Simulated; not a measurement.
# Surface bands of K(111), 13 layers

Aim: the slab bands of K(111), 13 layers, with their weight on the outer layers.

Program: an electronic-structure code. Level of theory: plane-wave DFT, PBE, built-in PAW. Results are calculated unless marked as measured.

### Step 1. The structure

The cell holds 13 atoms: 13 K. Cell: a = 7.396 Å, b = 7.396 Å, c = 36.117 Å, α = 90.0°, β = 90.0°, γ = 60.0°. Vacuum lies along c.

### Step 2. Relaxing the slab

The structure is relaxed first, because levels and dipoles at a surface follow the positions of the outer atoms.

The input, input.yaml:

```yaml
crystal:
  lattice:
    - [7.3963369312, 0.0, 0.0]
    - [3.6981684656, 6.4054156774, 0.0]
    - [0.0, 0.0, 36.1172514472]
  atoms:
    - { symbol: K, position: [0.0, 0.0, 0.2491883972] }
    - { symbol: K, position: [0.3333333333, 0.3333333333, 0.290990331] }
    - { symbol: K, position: [0.6666666667, 0.6666666667, 0.3327922648] }
    - { symbol: K, position: [0.0, 0.0, 0.3745941986] }
    - { symbol: K, position: [0.3333333333, 0.3333333333, 0.4163961324] }
    - { symbol: K, position: [0.6666666667, 0.6666666667, 0.4581980662] }
    - { symbol: K, position: [0.0, 0.0, 0.5] }
    - { symbol: K, position: [0.3333333333, 0.3333333333, 0.5418019338] }
    - { symbol: K, position: [0.6666666667, 0.6666666667, 0.5836038676] }
    - { symbol: K, position: [0.0, 0.0, 0.6254058014] }
    - { symbol: K, position: [0.3333333333, 0.3333333333, 0.6672077352] }
    - { symbol: K, position: [0.6666666667, 0.6666666667, 0.709009669] }
    - { symbol: K, position: [0.0, 0.0, 0.7508116028] }
kpoints:
  mp_grid: { grid: [6, 6, 1] }
hamiltonian:
  xc: pbe
scf:
  occupations: { method: fermi_dirac, width: 0.1 }
  convergence: { dr2_threshold: 1.0e-08 }
efield:
  axis: 3
  dipole_correction: true
  ramp_position: 0.97
  ramp_width: 0.06
relax:
  f_tol: 0.01
  max_steps: 60
  constraints: [{ sites: [3, 4, 5, 6, 7, 8, 9] }]
output:
  write_potential: true
  write_density: true
  volumetric_format: npy
```

On the command line:

```
$ dft run input.yaml --threads 4 --pin off --max-ram 6144MiB --backend cpu --events-out ev --progress --plain --runs-dir out
```

Numbers of over 12 decimals in the logs are rounded to 6 here.

Output:

```text
Engine: dft, x86_64-unknown-linux-gnu
Pseudopotentials: kind: paw
Pseudopotential: K, paw, valence charge 9, recommended cutoff 420 eV (normal), K.paw
Functional definition: PBE
  parameter kappa = 0.804
  parameter beta = 0.066725
  exchange = pbe_x(kappa = kappa, mu = beta*pi^2/3)
  correlation = pbe_c(beta = beta)
Crystal: 13 atoms, lattice volume = 1711.113 Å³
Basis set: ecut = 420 eV, 33589 PW (Γ), exchange–correlation on 100×100×486 points (8 copies of the dense FFT grid, shifted against one another)
Bands: 72, of which v1, the nominal top of the filled ones, is band 59 counted from 1 (58 counted from 0)
Symmetry: 6 space group operations
k-points: 7 of 36 (time reversal used)
Non-local potential: K, projectors of the file, l = 0: 3, l = 1: 2, l = 2: 2
PAW form: soft (Blöchl's): semilocal exchange-correlation on the pseudo side does not see the compensation charge
PAW one-centre angular grid: K, 110 points (default); XC on 64 Gauss nodes
Initial density: superposition of atomic densities (neutral atoms: chi_scale 0, normalization atom), corrected by the library's trained network
Initial wavefunctions: pseudopotential atomic-orbital guess
Functional: x = pbe(κ = 0.804, μ = 0.219515), c = pbe(β = 0.066725)
SCF iter   1: F=—  HF=-19990.623726 eV  |F-HF|=—  |Δ(HF+E_count)|=         —  Δρ=1.03e-3  dr2=1.58e0  ethr=1.77e-3  p=0.000 e·Å  D=9.03e-14 V/Å  ΔV_dip=-0.00 eV  dr2_dipole=1.52e-7  V_vac-E_F(+/−)=1.93/1.93 eV  ⟨swp⟩=17.3  Hψ=2990  notcnv=0
efield: sawtooth ramp at fractional position 0.9700 (set: `efield.ramp_position`, or a place that a band, a saddle search or an elastic batch's reference lends), width 0.0600; the density the first Hamiltonian is built on has a dipole p = 0.000 e·Å; the dipole correction subtracts the counter field D = 9.03e-14 V/Å, which shifts the + side's vacuum level by -0.00 eV against the − side's; the planar-averaged density in the ramp window peaks in size at 8.3e-7 e/Å³
preconditioner: auto → LDOS  [metal: Δε(μ)=0.006 eV  Ē_g=1.722 eV  σ=0.100 eV  W_gap=0.02  n_scr=152 (ndim 8)  ℏωp=3.2 eV  f_vac=0.416  D(μ)=10.68/eV (n_scr^D=42)  β→1.0]
SCF iter   2: F=—  HF=-19990.555705 eV  |F-HF|=—  |Δ(HF+E_count)|=   6.80e-2  Δρ=5.66e-4  dr2=1.16e-2  ethr=1.35e-3  p=-0.000 e·Å  D=-6.67e-6 V/Å  ΔV_dip=0.00 eV  dr2_dipole=1.38e-7  V_vac-E_F(+/−)=2.19/2.19 eV  ⟨swp⟩=3.3  Hψ=612  notcnv=0
SCF iter   3: F=—  HF=-19990.556591 eV  |F-HF|=—  |Δ(HF+E_count)|=   8.86e-4  Δρ=5.70e-4  dr2=7.52e-3  ethr=9.89e-6  p=0.000 e·Å  D=1.50e-6 V/Å  ΔV_dip=-0.00 eV  dr2_dipole=1.99e-9  V_vac-E_F(+/−)=2.20/2.20 eV  ⟨swp⟩=2.6  Hψ=944  notcnv=0
SCF iter   4: F=—  HF=-19990.554648 eV  |F-HF|=—  |Δ(HF+E_count)|=   1.94e-3  Δρ=3.16e-5  dr2=1.14e-4  ethr=6.42e-6  p=0.000 e·Å  D=2.63e-7 V/Å  ΔV_dip=-0.00 eV  dr2_dipole=8.16e-11  V_vac-E_F(+/−)=2.21/2.21 eV  ⟨swp⟩=2.0  Hψ=819  notcnv=0
SCF iter   5: F=—  HF=-19990.554664 eV  |F-HF|=—  |Δ(HF+E_count)|=   1.66e-5  Δρ=1.38e-5  dr2=8.86e-6  ethr=9.73e-8  p=-0.000 e·Å  D=-3.56e-9 V/Å  ΔV_dip=0.00 eV  dr2_dipole=2.36e-10  V_vac-E_F(+/−)=2.23/2.23 eV  ⟨swp⟩=3.1  Hψ=901  notcnv=0
SCF iter   6: F=—  HF=-19990.554906 eV  |F-HF|=—  |Δ(HF+E_count)|=   2.42e-4  Δρ=6.46e-6  dr2=1.05e-6  ethr=7.58e-9  p=0.000 e·Å  D=3.08e-8 V/Å  ΔV_dip=-0.00 eV  dr2_dipole=3.45e-15  V_vac-E_F(+/−)=2.23/2.23 eV  ⟨swp⟩=2.4  Hψ=849  notcnv=0
SCF iter   7: F=—  HF=-19990.554906 eV  |F-HF|=—  |Δ(HF+E_count)|=   2.91e-8  Δρ=2.05e-6  dr2=1.27e-7  ethr=8.97e-10  p=0.000 e·Å  D=2.53e-8 V/Å  ΔV_dip=-0.00 eV  dr2_dipole=2.27e-12  V_vac-E_F(+/−)=2.23/2.23 eV  ⟨swp⟩=2.3  Hψ=856  notcnv=0
SCF iter   8: F=—  HF=-19990.554906 eV  |F-HF|=—  |Δ(HF+E_count)|=   1.93e-8  Δρ=6.36e-7  dr2=2.05e-8  ethr=1.08e-10  p=0.000 e·Å  D=4.60e-9 V/Å  ΔV_dip=-0.00 eV  dr2_dipole=1.76e-13  V_vac-E_F(+/−)=2.23/2.23 eV  ⟨swp⟩=3.0  Hψ=1063  notcnv=0
SCF iter   9: F=-19990.554906 eV  HF=-19990.554906 eV  |F-HF|=4.33e-10  |Δ(HF+E_count)|=   9.55e-9  Δρ=2.52e-7  dr2=1.51e-9  ethr=8.55e-12  p=0.000 e·Å  D=3.71e-9 V/Å  ΔV_dip=-0.00 eV  dr2_dipole=1.22e-13  V_vac-E_F(+/−)=2.23/2.23 eV  ⟨swp⟩=10.7  Hψ=3215  notcnv=0
SCF 1 converged in 9 iterations: F = -19990.554906 eV  dr2 = 1.51e-9
  greatest PAW one-centre occupation: 0.988 electrons in one spin orbital (limit 2), on the K atom at site 1 (counted from 0), in its partial waves of l = 0
relax step   1: F+E_penalty+E_count = -19990.55490633 eV  Δ(F+E_penalty+E_count) = +0.000e0 eV  max|allowed force component| = 6.112e-2 eV/Å  Δτ_max = 0.0000 Å  (9 SCF iters, accepted)
Initial density: handed on by an earlier stage of this run
Initial wavefunctions: those handed on with the density
iter 1 solved again at ethr=7.24e-8 eV; its pass at ethr=3.10e-3 eV (dr2=8.47e-5 eV) is discarded
SCF iter   1: F=—  HF=-19990.556998 eV  |F-HF|=—  |Δ(HF+E_count)|=         —  Δρ=1.95e-5  dr2=1.12e-4  ethr=7.24e-8  p=0.000 e·Å  D=3.71e-9 V/Å  ΔV_dip=-0.00 eV  dr2_dipole=5.74e-14  V_vac-E_F(+/−)=2.23/2.23 eV  ⟨swp⟩=3.0  Hψ=1416  notcnv=0
efield: sawtooth ramp at fractional position 0.9700 (set: `efield.ramp_position`, or a place that a band, a saddle search or an elastic batch's reference lends), width 0.0600; the density the first Hamiltonian is built on has a dipole p = 0.000 e·Å; the dipole correction subtracts the counter field D = 3.71e-9 V/Å, which shifts the + side's vacuum level by -0.00 eV against the − side's; the planar-averaged density in the ramp window peaks in size at 1.1e-6 e/Å³
preconditioner: auto → LDOS  [metal: Δε(μ)=0.072 eV  Ē_g=1.752 eV  σ=0.100 eV  W_gap=0.18  n_scr=152 (ndim 8)  ℏωp=3.2 eV  f_vac=0.414  D(μ)=10.95/eV (n_scr^D=42)  β→1.0]
SCF iter   2: F=—  HF=-19990.556996 eV  |F-HF|=—  |Δ(HF+E_count)|=   1.38e-6  Δρ=1.25e-5  dr2=6.44e-6  ethr=7.24e-8  p=-0.000 e·Å  D=-1.09e-8 V/Å  ΔV_dip=0.00 eV  dr2_dipole=1.25e-13  V_vac-E_F(+/−)=2.23/2.23 eV  ⟨swp⟩=2.0  Hψ=545  notcnv=0
SCF iter   3: F=—  HF=-19990.557251 eV  |F-HF|=—  |Δ(HF+E_count)|=   2.54e-4  Δρ=1.27e-5  dr2=2.67e-6  ethr=5.50e-9  p=0.000 e·Å  D=3.23e-9 V/Å  ΔV_dip=-0.00 eV  dr2_dipole=3.20e-13  V_vac-E_F(+/−)=2.23/2.23 eV  ⟨swp⟩=2.0  Hψ=901  notcnv=0
SCF iter   4: F=—  HF=-19990.557250 eV  |F-HF|=—  |Δ(HF+E_count)|=   9.69e-7  Δρ=1.13e-6  dr2=9.49e-8  ethr=2.28e-9  p=-0.000 e·Å  D=-7.22e-10 V/Å  ΔV_dip=0.00 eV  dr2_dipole=6.31e-15  V_vac-E_F(+/−)=2.23/2.23 eV  ⟨swp⟩=2.0  Hψ=864  notcnv=0
[...]
SCF iter   6: F=—  HF=-19990.568581 eV  |F-HF|=—  |Δ(HF+E_count)|=   5.25e-8  Δρ=9.74e-7  dr2=4.15e-8  ethr=4.74e-10  p=-0.000 e·Å  D=-1.88e-9 V/Å  ΔV_dip=0.00 eV  dr2_dipole=4.10e-13  V_vac-E_F(+/−)=2.23/2.23 eV  ⟨swp⟩=2.0  Hψ=937  notcnv=0
SCF iter   7: F=-19990.568581 eV  HF=-19990.568581 eV  |F-HF|=1.46e-10  |Δ(HF+E_count)|=   1.23e-9  Δρ=3.39e-7  dr2=5.84e-9  ethr=8.55e-12  p=0.000 e·Å  D=2.63e-9 V/Å  ΔV_dip=-0.00 eV  dr2_dipole=8.26e-14  V_vac-E_F(+/−)=2.23/2.23 eV  ⟨swp⟩=10.7  Hψ=3220  notcnv=0
SCF 3 converged in 7 iterations: F = -19990.568581 eV  dr2 = 5.84e-9
relax step   3: F+E_penalty+E_count = -19990.56858105 eV  Δ(F+E_penalty+E_count) = -1.133e-2 eV  max|allowed force component| = 4.284e-3 eV/Å  Δτ_max = 0.1738 Å  (7 SCF iters, accepted)
SCF iter   1: F=—  HF=-19990.568521 eV  |F-HF|=—  |Δ(HF+E_count)|=         —  Δρ=5.03e-5  dr2=3.85e-4  ethr=1.81e-6  p=0.000 e·Å  D=2.63e-9 V/Å  ΔV_dip=-0.00 eV  dr2_dipole=8.03e-13  V_vac-E_F(+/−)=2.23/2.23 eV  ⟨swp⟩=3.4  Hψ=1135  notcnv=0
efield: sawtooth ramp at fractional position 0.9700 (set: `efield.ramp_position`, or a place that a band, a saddle search or an elastic batch's reference lends), width 0.0600; the density the first Hamiltonian is built on has a dipole p = 0.000 e·Å; the dipole correction subtracts the counter field D = 2.63e-9 V/Å, which shifts the + side's vacuum level by -0.00 eV against the − side's; the planar-averaged density in the ramp window peaks in size at 9.7e-7 e/Å³
preconditioner: auto → LDOS  [metal: Δε(μ)=0.057 eV  Ē_g=1.754 eV  σ=0.100 eV  W_gap=0.14  n_scr=152 (ndim 8)  ℏωp=3.2 eV  f_vac=0.415  D(μ)=10.87/eV (n_scr^D=42)  β→1.0]
SCF iter   2: F=—  HF=-19990.568518 eV  |F-HF|=—  |Δ(HF+E_count)|=   3.67e-6  Δρ=2.79e-5  dr2=1.56e-4  ethr=3.29e-7  p=-0.000 e·Å  D=-4.24e-8 V/Å  ΔV_dip=0.00 eV  dr2_dipole=9.56e-13  V_vac-E_F(+/−)=2.24/2.24 eV  ⟨swp⟩=1.7  Hψ=593  notcnv=0
SCF iter   3: F=—  HF=-19990.568517 eV  |F-HF|=—  |Δ(HF+E_count)|=   9.14e-7  Δρ=2.30e-5  dr2=1.02e-5  ethr=1.33e-7  p=-0.000 e·Å  D=-1.42e-8 V/Å  ΔV_dip=0.00 eV  dr2_dipole=3.69e-14  V_vac-E_F(+/−)=2.24/2.24 eV  ⟨swp⟩=2.0  Hψ=684  notcnv=0
SCF iter   4: F=—  HF=-19990.568732 eV  |F-HF|=—  |Δ(HF+E_count)|=   2.15e-4  Δρ=6.08e-6  dr2=1.25e-6  ethr=8.71e-9  p=-0.000 e·Å  D=-2.26e-8 V/Å  ΔV_dip=0.00 eV  dr2_dipole=7.94e-14  V_vac-E_F(+/−)=2.23/2.23 eV  ⟨swp⟩=2.0  Hψ=943  notcnv=0
SCF iter   5: F=—  HF=-19990.568731 eV  |F-HF|=—  |Δ(HF+E_count)|=   1.63e-7  Δρ=1.36e-6  dr2=1.76e-7  ethr=1.07e-9  p=-0.000 e·Å  D=-7.71e-9 V/Å  ΔV_dip=0.00 eV  dr2_dipole=5.32e-14  V_vac-E_F(+/−)=2.23/2.23 eV  ⟨swp⟩=2.0  Hψ=840  notcnv=0
SCF iter   6: F=—  HF=-19990.568731 eV  |F-HF|=—  |Δ(HF+E_count)|=   3.43e-8  Δρ=6.47e-7  dr2=1.83e-8  ethr=1.51e-10  p=-0.000 e·Å  D=-1.34e-9 V/Å  ΔV_dip=0.00 eV  dr2_dipole=1.78e-14  V_vac-E_F(+/−)=2.23/2.23 eV  ⟨swp⟩=2.1  Hψ=865  notcnv=0
SCF iter   7: F=-19990.568731 eV  HF=-19990.568731 eV  |F-HF|=3.67e-10  |Δ(HF+E_count)|=  3.60e-10  Δρ=1.04e-7  dr2=8.34e-10  ethr=8.55e-12  p=0.000 e·Å  D=1.15e-9 V/Å  ΔV_dip=-0.00 eV  dr2_dipole=3.27e-15  V_vac-E_F(+/−)=2.23/2.23 eV  ⟨swp⟩=10.3  Hψ=2839  notcnv=0
SCF 4 converged in 7 iterations: F = -19990.568731 eV  dr2 = 8.34e-10
relax step   4: F+E_penalty+E_count = -19990.56873142 eV  Δ(F+E_penalty+E_count) = -1.504e-4 eV  max|allowed force component| = 1.177e-3 eV/Å  Δτ_max = 0.0235 Å  (7 SCF iters, accepted)
NSCF: frozen V_eff on 7 k-points
the band table was solved once a step of the walk had ended and its energy, with any forces and stress, was formed, with the checks that follow a solve (2575 applications of the Hamiltonian). They found nothing against the state; the energy, forces and stress were not computed again (output.eigenvalues in the input reference)
WARN: The output density's exchange-correlation potential varies sharply where the density is thin. Do not read a vacuum level from v_tot or v_xc, or from such a field of the output density. On a cell that repeats whose density bears no net charge and no dipole along the vacuum's axis use v_es (v_loc + v_h of the components); under efield.dipole_correction with no amplitude use v_es + v_field, which holds any externa [...]
SCF converged after 7 iterations
Free energy (F): -19990.568731 eV
Harris-Foulkes:  -19990.568731 eV  (|F-HF|=3.67e-10)
Internal energy: -19990.212310 eV  (E = F + TS)
E sigma→0 (E₀):  -19990.390521 eV
Entropy (-TS):   -0.356422 eV (-27.417 meV/atom)
Fermi energy:    0.035122 eV
Dipole field:    D = 0.000000 V/Å  (p = 0.000000 e·Å, saw-weighted, corrected)
Work function:   Φ+ = 2.2340 eV   Φ− = 2.2340 eV
Levels:          The Fermi level and band energies are counted from a zero that moves with the ramp; work functions are not
--- Per-component energies (eV) ---
  E_band       = -2066.947889
  E_kinetic    = 3278.249999
  E_local      = -42398.840005  (includes V_loc(G=0)·N_el)
  E_nonlocal   = 168.395200
  E_hartree    = 19689.780936
  E_xc         = -1738.170354
  E_vxc        = -2118.610927  (∫ρ·V_xc dr)
  E_paw        = -10164.056271  (= ΣΔE_a)
  E_vpaw       = -375.705673  (= ΣTr[D̂ρ^β])
  E_aug_tail   = -0.000043  (compensation charges beyond the density's cutoff)
  E_efield     = 0.000000  (sawtooth field / dipole correction)
  E_vefield    = 0.000000  (∫n·V_field dr)
  E_ewald      = 11174.428228
  E_smearing   = -0.356422  (= −TS)
  E_closure    = -0.000000  (closes the sum)
  Σ components = -19990.568731   (vs F -19990.568731, Δ=0.00e0)
--- Forces (eV/Å), atoms counted from 1 ---
  atom   1  K      0.00000000    -0.00000000     0.00083243
  atom   2  K     -0.00000000    -0.00000000     0.00117707
  atom   3  K      0.00000000     0.00000000     0.00005907
  atom   4  K     -0.00000000     0.00000000    -0.01324577
  atom   5  K      0.00000000     0.00000000    -0.00035273
  atom   6  K      0.00000000     0.00000000    -0.02707797
  atom   7  K      0.00000000     0.00000000     0.00000005
  atom   8  K     -0.00000000    -0.00000000     0.02707798
  atom   9  K      0.00000000    -0.00000000     0.00035263
  atom  10  K     -0.00000000    -0.00000000     0.01324561
  atom  11  K      0.00000000    -0.00000000    -0.00005902
  atom  12  K     -0.00000000     0.00000000    -0.00117698
  atom  13  K     -0.00000000     0.00000000    -0.00083237
  max |Σ_I F_I| component: 1.01e-8 eV/Å
--- Band table (eV; the first three rows and the last of 7) ---
  k-point 0: bands = [... 55 lower, -0.9006, -0.2844, 0.3282, 0.9111, 1.2855, 1.2855, 1.2971, 1.2971, ... 9 higher]
  k-point 1: bands = [... 55 lower, -0.7953, -0.1884, 0.4162, 0.5156, 0.6981, 0.9710, 0.9959, 1.0083, ... 9 higher]
  k-point 2: bands = [... 55 lower, -0.4875, -0.3317, -0.1212, 0.0858, 0.2205, 0.6110, 0.6956, 0.7482, ... 9 higher]
  k-point 6: bands = [... 55 lower, -0.5706, -0.5015, -0.5015, -0.2400, -0.1401, -0.1401, 0.2309, 0.3524, ... 9 higher]
--- Relaxed structure (4 steps of the walk, 4 accepted, 0 SCFs on fresh bases) ---
  F+E_penalty+E_count = -19990.56873142 eV   max|allowed force component| = 1.177e-3 eV/Å
  atoms:
    - { symbol: K, position: [0, 0, 0.250139] }
    - { symbol: K, position: [0.333333, 0.333333, 0.291645] }
    - { symbol: K, position: [0.666667, 0.666667, 0.326793] }
    - { symbol: K, position: [0.0, 0.0, 0.3745941986] }
    - { symbol: K, position: [0.333333, 0.333333, 0.4163961324] }
    - { symbol: K, position: [0.666667, 0.666667, 0.4581980662] }
    - { symbol: K, position: [0.0, 0.0, 0.500000] }
    - { symbol: K, position: [0.333333, 0.333333, 0.5418019338] }
    - { symbol: K, position: [0.666667, 0.666667, 0.5836038676] }
    - { symbol: K, position: [0.0, 0.0, 0.6254058014] }
    - { symbol: K, position: [0.333333, 0.333333, 0.673207] }
    - { symbol: K, position: [0.666667, 0.666667, 0.708355] }
    - { symbol: K, position: [0, 0, 0.749861] }
```

Run time: 38 s. Hardware: 4 threads of Intel Xeon 6975P-C (Granite Rapids), shared host; peak memory 2.7 GiB.

Relaxation path:

| step | energy less that of the first step (eV) | largest force component (eV/Å) |
| --- | --- | --- |
| 1 | 0.0000 | 0.0611 |
| 2 | -0.0023 | 0.0553 |
| 3 | -0.0137 | 0.0043 |
| 4 | -0.0138 | 0.0012 |

Forces are held to the 6 operations that the run works with; a distortion that breaks them can't arise in this run.

The atoms that moved most (Å):

| atom | dx | dy | dz | length |
| --- | --- | --- | --- | --- |
| K3 | 0.000 | 0.000 | -0.217 | 0.217 |
| K11 | 0.000 | 0.000 | 0.217 | 0.217 |
| K13 | 0.000 | 0.000 | -0.034 | 0.034 |
| K1 | 0.000 | 0.000 | 0.034 | 0.034 |
| K12 | 0.000 | 0.000 | -0.024 | 0.024 |
| K2 | 0.000 | 0.000 | 0.024 | 0.024 |

This step gave:

| Quantity | Value |
| --- | --- |
| energy at zero smearing | -19990.3905 eV |
| work function, upper face | 2.234 eV |

The relaxation took 4 steps and lowered the energy by 0.014 eV; the largest force on the free atoms ends at 0.0012 eV/Å.

The work function of the upper face is 2.23 eV.

(Continued in part 2 of 2.)

[Logs are printed without paths, hosts, clocks, repeated set-up lines and the standing remarks that a program may print on its own settings, such as how far it seeks lower states.]

[Hosts, paths, dates, database ids (printed as entryN), source tags and the programs' standing remarks are cut or masked in the printed files.]

[Maps of the electrostatic potential energy from the program leave out the sawtooth potential of an applied field or a dipole correction, so their vacuum need not be flat; planar profiles and work functions include it.]
